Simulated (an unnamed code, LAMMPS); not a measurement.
# Glassy 63SiO2-7Al2O3-11FeO-7MgO-4CaO-4Na2O-4K2O (mol %) (79 atoms): cheaper and dearer calculations compared, part 2 of 2

One fixed geometry of glassy 63SiO2-7Al2O3-11FeO-7MgO-4CaO-4Na2O-4K2O (mol %) (79 atoms) is solved on a ladder of settings. A setting counts as converged where the r.m.s. difference of forces stays under 1 % of the r.m.s. force.

unnamed code; Kohn-Sham DFT, PBE, PAW (set soft_2), plane waves.

The cell: 17 Si, 4 Al, 3 Fe, 2 Mg, 1 Ca, 2 Na, 2 K and 48 O. The quench rate of 50 K/ps is orders of magnitude faster than experiment. The starting topology of bonds comes from the classical model. Without a Hubbard term or exact exchange, open shells on Fe are likely too delocalised. The Brillouin zone is sampled at Γ only, in a cell whose shortest periodic width is 10 Å.

So far. Step 9 (Functional LDA): Forces differ from the reference by 161 meV/Å r.m.s., 22 % of their size; the pressure by -6.7 GPa. Step 10 (Other settings): Forces differ from the reference by 22 meV/Å r.m.s., 3.1 % of their size; the pressure by +0.046 GPa. It took 2.1 min and 49 cycles; the reference's time can't be set against it, since the two runs asked for unlike analyses.

In doubt: on Fe and Co compounds r2SCAN can change the orbital order between nearby geometries, unless the shell is half filled (step 8), which bears on forces and vibrations.

### Step 12. The reference in detail

With the settings judged, the reference run is read for its physics.

Length of the force by element:

```tsv
element	coordination	atoms	mean length of the force (eV/Å)	spread	least	most
Al	all	4	1.63	0.222	1.37	1.86
Ca	all	1	0.633	0	0.633	0.633
Fe	all	3	1.23	0.200	0.947	1.38
K	all	2	0.610	0.0653	0.544	0.675
Mg	all	2	1.03	0.316	0.719	1.35
Na	all	2	0.379	0.0652	0.313	0.444
O	all	48	1.04	0.349	0.407	1.94
Si	all	17	1.50	0.695	0.383	2.77
```

Löwdin charges by element (they lack the spilled electrons, 0.065 e an atom on average):

```tsv
element	coordination	atoms	mean charge (e)	spread	least	most
Al	all	4	1.32	0.0359	1.27	1.36
Ca	all	1	1.78	0	1.78	1.78
Fe	all	3	1.24	0.0416	1.18	1.27
K	all	2	0.861	0.0166	0.844	0.877
Mg	all	2	1.65	0.0081	1.64	1.65
Na	all	2	0.817	0.0056	0.811	0.823
O	all	48	-0.862	0.0759	-1.09	-0.773
Si	all	17	1.71	0.0297	1.66	1.76
```

Magnetic moments by element:

```tsv
element	coordination	atoms	mean moment (μB)	spread	least	most
Al	all	4	-2.0e-4	2.0e-4	-6.0e-4	0
Ca	all	1	-9.0e-4	0	-9.0e-4	-9.0e-4
Fe	all	3	-3.28	0.0782	-3.34	-3.17
K	all	2	3.0e-4	1.0e-4	3.0e-4	4.0e-4
Mg	all	2	0	0	0	0
Na	all	2	5.0e-4	1.0e-4	4.0e-4	6.0e-4
O	all	48	-0.0142	0.0273	-0.112	1.0e-4
Si	all	17	-0.001	0.0011	-0.003	0
```

Density of states as counts of states in windows of 1 eV (from the Fermi level), total and the larger projections:

```tsv
from (eV)	to (eV)	total up	total down	Fe d
-10	-9	7.6	7.6	0.0
-9	-8	9.7	9.7	0.1
-8	-7	10.5	12.0	0.4
-7	-6	21.0	21.2	0.7
-6	-5	22.3	23.7	1.5
-5	-4	24.4	26.4	2.7
-4	-3	24.5	24.1	3.8
-3	-2	13.8	22.6	6.4
-2	-1	1.7	3.0	0.6
-1	0	3.3	0.0	3.0
0	1	9.9	0.8	8.3
1	2	2.8	0.2	1.9
2	3	3.3	4.0	0.1
3	4	7.7	8.6	0.1
4	5	11.8	11.1	0.1
```

The curve was stored every 0.10 eV, coarse against its broadening of 0.08 eV, so these counts are rough.

Between -26 and -10 eV lie 143 more states.

The stored curve holds about 432 of the 482 electrons; the rest, give or take the few that broadening carries across the Fermi level, lie in deeper levels below its range.

Not all projections were asked for or kept, so they needn't add up to the total.

The levels nearest the highest filled one (over half full), pooled over k-points and spins:

```tsv
level less the highest filled one (eV)	occupation
-1.53	1
-1.48	1
-1.40	1
-0.424	1
-0.326	1
0	0.755
0.142	0.154
0.172	0.09
0.386	0.001
0.531	0
0.619	0
0.651	0
```

Spin density in the bc plane at fractional x = 0.678, with atoms of Si and Al and Ca and K and O within 0.2 Å of it.

Ten even steps from '0' (-6.37 × 1e-3 e/Å³) to '9' (0.27 × 1e-3 e/Å³), each cell a mean:
```
99999999999999999999999999999
99999999999999999999999999999
99999999999999999999999999999
98999999999999999999999999999
98999999999999999999999999999
99999999999999999999999999999
99999999999999999999999999999
99999998889999899999999999999
99999999999995179999999999999
99999999999995079999999999999
99999999999999899999999998789
99999999999999999999999998899
99999999999999999999999999999
89999999999999999999999999998
99999999999999999999999999999
99999999999999999999999999999
99999999999999999999999999999
99999999999999999999999999999
99999999999999999999999999999
99999999999999999999999999999
99999999999999999999999999999
99999999999999999999999999999
99999999999999999999999999999
99999999999999999999999999999
```
Columns run along b (10.3 Å), rows up along c (10.3 Å). Atoms in or near the plane, at fractional coordinates: Si at (0.28, 0.33), Al at (0.87, 0.39), Ca at (0.28, 0.67), K at (0.79, 0.03), O at (0.50, 0.61).

Electrostatic potential energy in the bc plane at fractional x = 0.678, with atoms of Si and Al and Ca and K and O within 0.2 Å of it. With pseudopotentials it is smooth inside the atoms' cores, unlike the true potential.

Ten even steps from '_' (-36 eV) to '@' (10 eV), each cell a mean:
```
@@@@@@@@@@@@@@@@@@@@@@@@@@@@@@@@@@@@%%%%##++--::==##%%@@@@
@@@@@@@@@@@@@@@@@@@@@@@@@@@@@@%%%%%%%%%%%%%%####%%%%@@@@@@
**##%%@@@@@@@@@@@@@@@@@@@@@@%%%%%%%%%%%%%%%%%%%%@@@@@@@@%%
..::##@@@@@@@@@@@@@@@@@@@@@@@@%%%%%%@@@@@@@@@@@@@@@@@@%%++
::--##@@@@@@%%%%%%%%%%@@@@@@@@@@@@@@@@@@@@@@@@@@@@@@@@%%**
####%%@@%%%%##**++**##%%@@@@@@@@@@@@@@@@@@@@@@@@@@@@@@@@%%
%%%%@@@@%%##--____..++%%@@@@@@@@@@@@@@@@@@@@@@@@@@@@@@@@@@
@@@@@@@@%%**..______==##@@%%**##@@@@@@@@@@@@@@@@@@@@@@@@@@
@@@@@@@@%%##--____..++%%%%==____++@@@@@@@@@@@@@@@@@@@@@@@@
@@@@@@@@@@%%**++==++##%%%%==____++@@@@@@@@@@@@@@##==++%%@@
@@@@@@@@@@@@%%%%%%%%%%@@@@%%++**%%@@@@@@@@@@@@@@==__..##@@
@@@@@@@@@@@@@@@@@@@@@@@@@@@@@@@@@@@@@@@@@@@@@@@@**--==%%@@
@@@@@@@@@@%%%%%%%%%%@@@@@@@@@@@@@@@@@@@@@@@@@@%%******%%@@
@@@@@@@@@@%%******##%%@@@@@@@@%%%%%%%%@@@@%%%%++++**++**%%
@@@@@@@@@@%%**::..::**##**##%%**++**####****##++**##**++%%
@@@@@@@@@@##--______--**++****++**++++**====##**++++++**%%
@@@@@@@@@@##==______==##%%%%**++****++**####%%%%****##%%%%
@@@@@@@@@@%%##==--==##%%@@%%##++++++++##%%@@@@@@%%%%@@@@@@
@@@@@@@@@@@@@@%%%%%%%%@@@@@@%%######%%%%@@@@@@@@@@@@@@@@@@
@@@@@@@@@@@@@@@@@@@@@@@@@@@@%%====##@@@@@@@@@@%%@@@@@@@@@@
@@@@@@@@@@@@@@@@@@@@@@@@@@@@##----##@@@@%%%%####%%%%@@@@@@
@@@@@@@@@@@@@@@@@@@@@@@@@@@@@@####@@@@@@%%++--::==##%%@@@@
@@@@@@@@@@@@@@@@@@@@@@@@@@@@@@@@@@@@@@%%**::____..++%%@@@@
@@@@@@@@@@@@@@@@@@@@@@@@@@@@@@@@@@@@@@%%**::____..++%%@@@@
```
Columns run along b (10.3 Å; values clipped at the 3rd and 97th percentile), rows up along c (10.3 Å). Atoms in or near the plane, at fractional coordinates: Si at (0.28, 0.33), Al at (0.87, 0.39), Ca at (0.28, 0.67), K at (0.79, 0.03), O at (0.50, 0.61).

Mean Löwdin charges: Al +1.32, Ca +1.78, Fe +1.24, K +0.86, Mg +1.65, Na +0.82 e (they miss 1.1 % of the electrons, so they add up to more than the cell's charge). The cell holds a total moment of -12.0 μB; no search proves this magnetic order the lowest.

### Step 13. Distances and neighbours

These statistics describe the geometry on which the runs were made.

Density 2.6 g/cm³, 14.02 Å³ an atom.

g(r), total and by pair (bins of 0.2 Å):

```tsv
r (Å)	total	O-O	O-Si	O-Al	O-Fe	O-K	O-Mg
1.50	0.06	0.00	0.22	0.00	0.00	0.00	0.00
1.70	4.11	0.00	13.60	9.00	0.00	0.00	0.00
1.90	0.32	0.00	0.00	2.75	0.00	0.00	4.77
2.10	0.39	0.00	0.00	0.00	6.28	0.00	3.35
2.30	0.16	0.00	0.00	0.00	1.80	0.00	0.93
2.50	0.57	1.17	0.00	0.00	0.00	0.00	0.00
2.70	1.98	4.88	0.07	0.00	0.43	0.00	0.64
2.90	0.90	1.41	0.25	0.81	0.35	1.05	0.00
3.10	1.21	1.07	0.38	0.50	0.64	2.37	0.93
3.30	0.93	0.64	0.55	1.48	0.54	0.86	0.40
3.50	0.90	0.61	1.26	1.13	0.51	1.52	0.74
3.70	0.82	0.39	1.23	0.69	0.89	0.33	1.01
3.90	0.80	0.58	1.06	1.52	0.59	0.62	2.14
4.10	1.21	0.67	2.15	1.38	1.27	1.07	1.37
4.30	1.11	0.72	1.74	1.62	1.16	0.99	0.99
4.50	1.13	1.07	0.96	1.60	2.56	0.44	2.30
4.70	0.96	1.29	0.59	0.52	1.67	1.24	0.62
4.90	1.05	1.32	0.72	0.85	1.02	0.57	0.56
5.10	1.01	1.29	0.81	0.53	0.81	1.77	0.17
```

Local excerpt of 11 atoms (numbers count through the whole input) about Si3, which bears the longest force; x, y, z are measured from there.

```tsv
atom	x	y	z	distance (Å)	Löwdin charge (e)	moment (μB)	Fx	Fy	Fz (eV/Å)
Si3	0.00	0.00	0.00	0.00	1.73	0.00	0.28	0.91	-2.60
O75	1.05	0.32	-1.20	1.62	-0.84	0.00	-0.26	0.30	1.04
O36	-0.62	1.28	0.78	1.62	-0.79	0.00	0.62	-0.42	0.45
O79	0.59	-1.02	1.15	1.64	-0.84	0.00	-0.38	0.13	1.28
O69	-1.25	-0.71	-0.82	1.65	-0.82	0.00	-0.68	-1.07	1.14
Si15	-1.73	0.04	-2.20	2.80	1.72	0.00	0.28	-0.01	-1.72
O33	-1.39	1.62	-1.95	2.90	-0.81	0.00	-0.15	0.66	0.10
Si9	1.65	-2.27	1.26	3.08	1.71	0.00	0.97	-1.66	-1.15
Si8	-2.00	2.10	1.08	3.10	1.69	0.00	-0.44	1.28	0.41
Al20	1.87	-0.40	-2.57	3.20	1.35	0.00	-0.27	-0.95	0.95
Mg26	0.53	-0.26	3.22	3.28	1.64	0.00	-0.74	0.54	0.99
```

### Step 14. Results

| Item | Value |
| --- | --- |
| free energy per atom | -828.1843 eV/atom |
| pressure | -0.2527 GPa |
| r.m.s. force component | 0.7213 eV/Å |
| wall time of the 8 DFT runs | 15 min |

In words: Tightening the reference moves its forces by 0.076 % with a cutoff of 500 eV, within the tolerance. No finished run tests a denser k-mesh on its own, so convergence there is open, and in a cell without a clear gap sampling can be the largest error. Of the other numerical variants, support functions medium (0.11 %) and cutoff 350 eV (0.95 %) stay within 1 % of the reference. Among the changes of functional, dispersion, potentials or spin set against this reference that can be judged, functional LDA moves the forces most, by 161 meV/Å r.m.s. (22 %). Left aside here: functional r2SCAN (500 eV) (167 meV/Å) and hamiltonian.pseudopotentials.kind = "nc" and scf.algorithm = "density_mixing" (22 meV/Å). At 79 atoms the run with support functions medium takes roughly 9.6 times the time of plane waves (whose run also made extra analyses, so the like-for-like ratio is larger), in 46 SCF cycles against 46. In energy the support functions at preset levels lie below plane waves at 420 eV. Their grid holds more waves than that cutoff, so part of the difference is likely the reference's own basis error.

3 levels are partly filled by over 2 % (at Γ alone), and the list of levels jumps by 0.98 eV between -1.40 and -0.42 eV: the Fermi level sits among few, sparse states, as in an open d or f shell, at a band edge, among defect levels or in a metal whose levels bunch into shells on a coarse mesh. The cell holds a total moment of -12.0 μB; no search proves this magnetic order the lowest.

What to keep in mind: In the spin-polarised runs the search for a state of lower energy was switched off. The geometry was minimised with a classical potential after classical dynamics and isn't relaxed at this level: its force components are 0.72 eV/Å r.m.s. The run was spin polarised, started with 3 parallel moments, ending at -12.0 μB in the cell; that starting order needn't be the real material's, and it bears on forces, charges and levels.

Measured cost of this study's runs, whether or not they are used above (K2Na2CaMg2Al4Fe3Si17O48, 79 atoms), on shared hosts:

| program | run | level | k-mesh | cutoff | hardware | wall time |
| --- | --- | --- | --- | --- | --- | --- |
| unnamed code | SCF and DOS | PBE, spin-polarised | 1×1×1 | 420 eV | 8 threads of Arm Neoverse V2 | 35 s |
| unnamed code | SCF and DOS | PBE, spin-polarised | 1×1×1 | 350 eV | 8 threads of Arm Neoverse V2 | 29 s |
| unnamed code | SCF and DOS | PBE, medium-accuracy support functions, spin-polarised | 1×1×1 | 464 eV | 8 threads of Arm Neoverse V2 | 5.6 min |
| unnamed code | SCF and DOS | PBE, spin-polarised | 1×1×1 | 930 eV | 8 threads of Arm Neoverse V2 | 2.3 min |
| unnamed code | SCF and DOS | PBE, spin-polarised | 1×1×1 | 500 eV | 8 threads of Arm Neoverse V2 | 46 s |
| unnamed code | SCF and DOS | r2SCAN, spin-polarised | 1×1×1 | 500 eV | 8 threads of Arm Neoverse V2 | 2.5 min |
| unnamed code | SCF and DOS | LDA, spin-polarised | 1×1×1 | 420 eV | 8 threads of Arm Neoverse V2 | 29 s |
| unnamed code | SCF and DOS | PBE, spin-polarised | 1×1×1 | 1240 eV | 8 threads of Arm Neoverse V2 | 2.1 min |

[Logs are printed without paths, hosts, clocks, repeated set-up lines and the standing remarks that a program may print on its own settings, such as how far it seeks lower states.]

[Hosts, paths, dates, database ids (printed as entryN), source tags and the programs' standing remarks are cut or masked in the printed files.]
